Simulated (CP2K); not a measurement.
# Inner-shell spectrum of 4-chloropyridine, part 2 of 2

Where do the core excitations of 4-chloropyridine lie (Cl L₂,₃ edge), and which settings decide that?

CP2K 2026.2; core excitations of 4-chloropyridine by linear-response TDDFT with core-valence separation.

So far. Step 2 (Geometry): The optimisation converged. Bond lengths (Å): Cl1–C2 1.739, C2–C3 1.395, C2–C7 1.395, C3–C4 1.398, C4–N5 1.345, N5–C6 1.344, C6–C7 1.398, C–H 1.088 to 1.093. Step 4 (GW2X correction, Cl L₂,₃ edge): The lowest line over the strength cut lies at 203.03 eV, against 199.43 eV (PBEh(45%), aug-pc-1).

## Step 5: Another functional, Cl L₂,₃ edge

Level of this step: core excitations by linear-response TDDFT with core-valence separation, all-electron GAPW, PBE, spin-orbit coupling (CP2K).

Changed: functional from PBEh(45%) to PBE.

Contents of run.inp:

```
&GLOBAL
  PROJECT mol
  RUN_TYPE ENERGY
  PRINT_LEVEL LOW
  PREFERRED_DIAG_LIBRARY SCALAPACK
&END GLOBAL
&FORCE_EVAL
  &DFT
    BASIS_SET_FILE_NAME EMSL_BASIS_SETS
    POTENTIAL_FILE_NAME POTENTIAL
    AUTO_BASIS RI_XAS MEDIUM
    CHARGE 0
    &MGRID
      CUTOFF 300
      REL_CUTOFF 50
      NGRIDS 5
    &END MGRID
    &QS
      METHOD GAPW
    &END QS
    &POISSON
      PERIODIC NONE
      PSOLVER WAVELET
    &END POISSON
    &SCF
      SCF_GUESS ATOMIC
      EPS_SCF 1.0E-07
      MAX_SCF 60
    &END SCF
    &RELATIVISTIC
      METHOD ZORA
      ZORA_TYPE MP
      TRANSFORMATION ATOM
    &END RELATIVISTIC
    &XC
      &XC_FUNCTIONAL
        &PBE
        &END PBE
      &END XC_FUNCTIONAL
    &END XC
    &XAS_TDP
      &DONOR_STATES
        DEFINE_EXCITED BY_INDEX
        ATOM_LIST 1
        STATE_TYPES 2p
        N_SEARCH 11
        LOCALIZE
      &END DONOR_STATES
      TAMM_DANCOFF T
      N_EXCITED 16
      EXCITATIONS RCS_SINGLET
      EXCITATIONS RCS_TRIPLET
      SOC
      GRID Cl 150 200
      &KERNEL
        RI_REGION 3
        &XC_FUNCTIONAL
          &PBE
          &END PBE
        &END XC_FUNCTIONAL
      &END KERNEL
    &END XAS_TDP
    &LOCALIZE
    &END LOCALIZE
  &END DFT
  &SUBSYS
    &CELL
      ABC 13 13 13
      PERIODIC NONE
    &END CELL
    &TOPOLOGY
      &CENTER_COORDINATES
      &END CENTER_COORDINATES
    &END TOPOLOGY
    &COORD
      Cl   -1.690351    2.310871    0.116398
      C    -0.664862    0.908531    0.043865
      C    -1.223631   -0.365643   -0.060679
      C    -0.348593   -1.455136   -0.110360
      N     0.991568   -1.355050   -0.065348
      C     1.496350   -0.112979    0.033537
      C     0.722427    1.050140    0.092061
      H    -2.301947   -0.506886   -0.100941
      H    -0.753016   -2.467084   -0.190082
      H     2.585793   -0.038089    0.069657
      H     1.186263    2.031325    0.171892
    &END COORD
    &KIND Cl
      BASIS_SET aug-pc-1
      POTENTIAL ALL
    &END KIND
    &KIND C
      BASIS_SET aug-pc-1
      POTENTIAL ALL
    &END KIND
    &KIND N
      BASIS_SET aug-pc-1
      POTENTIAL ALL
    &END KIND
    &KIND H
      BASIS_SET aug-pc-1
      POTENTIAL ALL
    &END KIND
  &END SUBSYS
&END FORCE_EVAL
```

Command:

```console
$ OMP_NUM_THREADS=2 cp2k.psmp -i run.inp -o run.out
```

Numbers of over 12 decimals in the logs are rounded to 6 here.

Output:

```text
 [... SCF ...]
 Total energy:                                              -709.535759
 [...]
  # Start of calculations for donor state of type 2p for atom   1 of kind Cl
    The following localized MO(s) have been associated with the donor state(s)
    based on the overlap with the components of a minimal STO basis:
                                             Spin   MO index     overlap(sum)
                                                1          9          1.45250
[...]
1        11      1.001
    Calculations done:
    First singlet XAS excitation energy (eV):                188.940477
    First triplet XAS excitation energy (eV):                188.927657
    First SOC XAS excitation energy (eV):                    188.406741
  !===========================================================================!
  !     End of TDDFPT driven X-rays absorption spectroscopy calculations      !
  !===========================================================================!
 ENERGY| Total FORCE_EVAL ( QS ) energy [hartree]           -709.535759
```

Run time: 52 s. Hardware: 2 threads of Arm Neoverse V1, shared host; peak memory 1.2 GiB; 82 s of CPU time.

The lowest line over the strength cut lies at 189.72 eV, against 199.43 eV (PBEh(45%), aug-pc-1).

## Step 6: Another basis, Cl L₂,₃ edge

Changed: basis from aug-pc-1 to pc-1.

Contents of run.inp:

```
&GLOBAL
  PROJECT mol
  RUN_TYPE ENERGY
  PRINT_LEVEL LOW
  PREFERRED_DIAG_LIBRARY SCALAPACK
&END GLOBAL
&FORCE_EVAL
  &DFT
    BASIS_SET_FILE_NAME EMSL_BASIS_SETS
    POTENTIAL_FILE_NAME POTENTIAL
    AUTO_BASIS RI_XAS MEDIUM
    CHARGE 0
    &MGRID
      CUTOFF 300
      REL_CUTOFF 50
      NGRIDS 5
    &END MGRID
    &QS
      METHOD GAPW
    &END QS
    &POISSON
      PERIODIC NONE
      PSOLVER WAVELET
    &END POISSON
    &SCF
      SCF_GUESS ATOMIC
      EPS_SCF 1.0E-07
      MAX_SCF 60
    &END SCF
    &RELATIVISTIC
      METHOD ZORA
      ZORA_TYPE MP
      TRANSFORMATION ATOM
    &END RELATIVISTIC
    &XC
      &XC_FUNCTIONAL
        &HYB_GGA_XC_PBEH
          _BETA 0.45
        &END HYB_GGA_XC_PBEH
      &END XC_FUNCTIONAL
      &HF
        FRACTION 0.45
        &MEMORY
          MAX_MEMORY 4800
        &END MEMORY
      &END HF
    &END XC
    &XAS_TDP
      &DONOR_STATES
        DEFINE_EXCITED BY_INDEX
        ATOM_LIST 1
        STATE_TYPES 2p
        N_SEARCH 11
        LOCALIZE
      &END DONOR_STATES
      TAMM_DANCOFF T
      N_EXCITED 16
      EXCITATIONS RCS_SINGLET
      EXCITATIONS RCS_TRIPLET
      SOC
      GRID Cl 150 200
      &KERNEL
        RI_REGION 3
        &XC_FUNCTIONAL
          &HYB_GGA_XC_PBEH
            _BETA 0.45
          &END HYB_GGA_XC_PBEH
        &END XC_FUNCTIONAL
        &EXACT_EXCHANGE
          FRACTION 0.45
        &END EXACT_EXCHANGE
      &END KERNEL
    &END XAS_TDP
    &LOCALIZE
    &END LOCALIZE
  &END DFT
  &SUBSYS
    &CELL
      ABC 13 13 13
      PERIODIC NONE
    &END CELL
    &TOPOLOGY
      &CENTER_COORDINATES
      &END CENTER_COORDINATES
    &END TOPOLOGY
    &COORD
      Cl   -1.690351    2.310871    0.116398
      C    -0.664862    0.908531    0.043865
      C    -1.223631   -0.365643   -0.060679
      C    -0.348593   -1.455136   -0.110360
      N     0.991568   -1.355050   -0.065348
      C     1.496350   -0.112979    0.033537
      C     0.722427    1.050140    0.092061
      H    -2.301947   -0.506886   -0.100941
      H    -0.753016   -2.467084   -0.190082
      H     2.585793   -0.038089    0.069657
      H     1.186263    2.031325    0.171892
    &END COORD
    &KIND Cl
      BASIS_SET pc-1
      POTENTIAL ALL
    &END KIND
    &KIND C
      BASIS_SET pc-1
      POTENTIAL ALL
    &END KIND
    &KIND N
      BASIS_SET pc-1
      POTENTIAL ALL
    &END KIND
    &KIND H
      BASIS_SET pc-1
      POTENTIAL ALL
    &END KIND
  &END SUBSYS
&END FORCE_EVAL
```

Output:

```text
 [... SCF ...]
 Total energy:                                              -709.596625
 [...]
  # Start of calculations for donor state of type 2p for atom   1 of kind Cl
    The following localized MO(s) have been associated with the donor state(s)
    based on the overlap with the components of a minimal STO basis:
                                             Spin   MO index     overlap(sum)
                                                1          9          1.44491
[...]
1        11      1.000
    Calculations done:
    First singlet XAS excitation energy (eV):                200.085397
    First triplet XAS excitation energy (eV):                199.828187
    First SOC XAS excitation energy (eV):                    199.307345
  !===========================================================================!
  !     End of TDDFPT driven X-rays absorption spectroscopy calculations      !
  !===========================================================================!
 ENERGY| Total FORCE_EVAL ( QS ) energy [hartree]           -709.596625
```

Wall time 48 s (2 threads); peak memory 1.3 GiB; 76 s of CPU time.

The lowest line over the strength cut lies at 199.47 eV, against 199.43 eV (PBEh(45%), aug-pc-1).

```tsv
atom	energy (eV)	states	strength, one atom
Cl1 (bonded to C)	199.47	2	0.0078
	200.52	1	0.0003
	200.99	2	0.0053
	204.15	2	0.0012
```

## Step 7: Another input, Cl L₂,₃ edge

In this try the input is made faulty on purpose, to show what that does.

Contents of run.inp:

```
&GLOBAL
  PROJECT mol
  RUN_TYPE ENERGY
  PRINT_LEVEL LOW
  PREFERRED_DIAG_LIBRARY SCALAPACK
&END GLOBAL
&FORCE_EVAL
  &DFT
    BASIS_SET_FILE_NAME EMSL_BASIS_SETS
    POTENTIAL_FILE_NAME POTENTIAL
    AUTO_BASIS RI_XAS MEDIUM
    CHARGE 0
    &MGRID
      CUTOFF 300
      REL_CUTOFF 50
      NGRIDS 5
    &END MGRID
    &QS
      METHOD GAPW
    &END QS
    &POISSON
      PERIODIC NONE
      PSOLVER WAVELET
    &END POISSON
    &SCF
      SCF_GUESS RESTART
      EPS_SCF 1.0E-07
      MAX_SCF 60
    &END SCF
    &RELATIVISTIC
      METHOD ZORA
      ZORA_TYPE MP
      TRANSFORMATION ATOM
    &END RELATIVISTIC
    &XC
      &XC_FUNCTIONAL
        &HYB_GGA_XC_PBEH
          _BETA 0.45
        &END HYB_GGA_XC_PBEH
      &END XC_FUNCTIONAL
      &HF
        FRACTION 0.45
        &MEMORY
          MAX_MEMORY 4800
        &END MEMORY
      &END HF
    &END XC
    &XAS_TDP
      &DONOR_STATES
        DEFINE_EXCITED BY_INDEX
        ATOM_LIST 1
        STATE_TYPES 2p
        N_SEARCH 11
        LOCALIZE
      &END DONOR_STATES
      TAMM_DANCOFF T
      N_EXCITED 16
      EXCITATIONS RCS_SINGLET
      EXCITATIONS RCS_TRIPLET
      SOC
      GRID Cl 150 200
      &KERNEL
        RI_REGION 3
        &XC_FUNCTIONAL
          &HYB_GGA_XC_PBEH
            _BETA 0.45
          &END HYB_GGA_XC_PBEH
        &END XC_FUNCTIONAL
      &END KERNEL
    &END XAS_TDP
    &LOCALIZE
    &END LOCALIZE
  &END DFT
  &SUBSYS
    &CELL
      ABC 13 13 13
      PERIODIC NONE
    &END CELL
    &TOPOLOGY
      &CENTER_COORDINATES
      &END CENTER_COORDINATES
    &END TOPOLOGY
    &COORD
      Cl   -1.690351    2.310871    0.116398
      C    -0.664862    0.908531    0.043865
      C    -1.223631   -0.365643   -0.060679
      C    -0.348593   -1.455136   -0.110360
      N     0.991568   -1.355050   -0.065348
      C     1.496350   -0.112979    0.033537
      C     0.722427    1.050140    0.092061
      H    -2.301947   -0.506886   -0.100941
      H    -0.753016   -2.467084   -0.190082
      H     2.585793   -0.038089    0.069657
      H     1.186263    2.031325    0.171892
    &END COORD
    &KIND Cl
      BASIS_SET aug-pc-1
      POTENTIAL ALL
    &END KIND
    &KIND C
      BASIS_SET aug-pc-1
      POTENTIAL ALL
    &END KIND
    &KIND N
      BASIS_SET aug-pc-1
      POTENTIAL ALL
    &END KIND
    &KIND H
      BASIS_SET aug-pc-1
      POTENTIAL ALL
    &END KIND
  &END SUBSYS
&END FORCE_EVAL
```

Output:

```text
 [... SCF ...]
 Total energy:                                              -709.616861
 [...]
  # Start of calculations for donor state of type 2p for atom   1 of kind Cl
    The following localized MO(s) have been associated with the donor state(s)
    based on the overlap with the components of a minimal STO basis:
                                             Spin   MO index     overlap(sum)
                                                1          9          1.44564
[...]
1        11      1.001
    Calculations done:
    First singlet XAS excitation energy (eV):                203.636183
    First triplet XAS excitation energy (eV):                203.627549
    First SOC XAS excitation energy (eV):                    203.102271
  !===========================================================================!
  !     End of TDDFPT driven X-rays absorption spectroscopy calculations      !
  !===========================================================================!
 ENERGY| Total FORCE_EVAL ( QS ) energy [hartree]           -709.616861
```

Run time: 29 s. Hardware: 2 threads; peak memory 2.1 GiB.

The input has a fault: exact exchange is left out of the kernel though the ground state has it. The lowest line over the strength cut lies at 204.28 eV, against 199.43 eV (PBEh(45%), aug-pc-1).

Exact exchange in the kernel carries most of the electron–hole attraction. Without it the lines fall back towards bare orbital-energy differences, higher up and mixed.

```tsv
atom	energy (eV)	states	strength, one atom
Cl1 (bonded to C)	204.28	2	0.0008
	204.41	3	0.0004
	204.76	5	0.0016
	204.89	2	0.0011
```

## Step 8: The Cl L₂,₃ edge level by level

```tsv
level	exact exchange (%)	Cl1 (eV)
PBE	0	188.6
PBEh(45%)	45	199.4
PBEh(45%) + GW2X	45	203.0
```

First maxima of the broadened partial spectra.

## Step 9: Summary of results

```
Cl L₂,₃ edge, leading lines, PBEh(45%) + GW2X : Cl1 203.03 eV
```

In words: Lines are vertical, at one geometry, with no vibrational structure. GW2X ionisation energies and lines can be off by 1 to 2 eV either way, and a good line position may hide errors that cancel. Rydberg lines, and the discretised continuum above threshold, depend on the basis and the box.

[Banner, clock and machine lines of the logs are left out without a mark of their own.]

[Logs are printed without paths, hosts, clocks, repeated set-up lines and the standing remarks that a program may print on its own settings, such as how far it seeks lower states.]

[Hosts, paths, dates, database ids (printed as entryN), source tags and the programs' standing remarks are cut or masked in the printed files.]
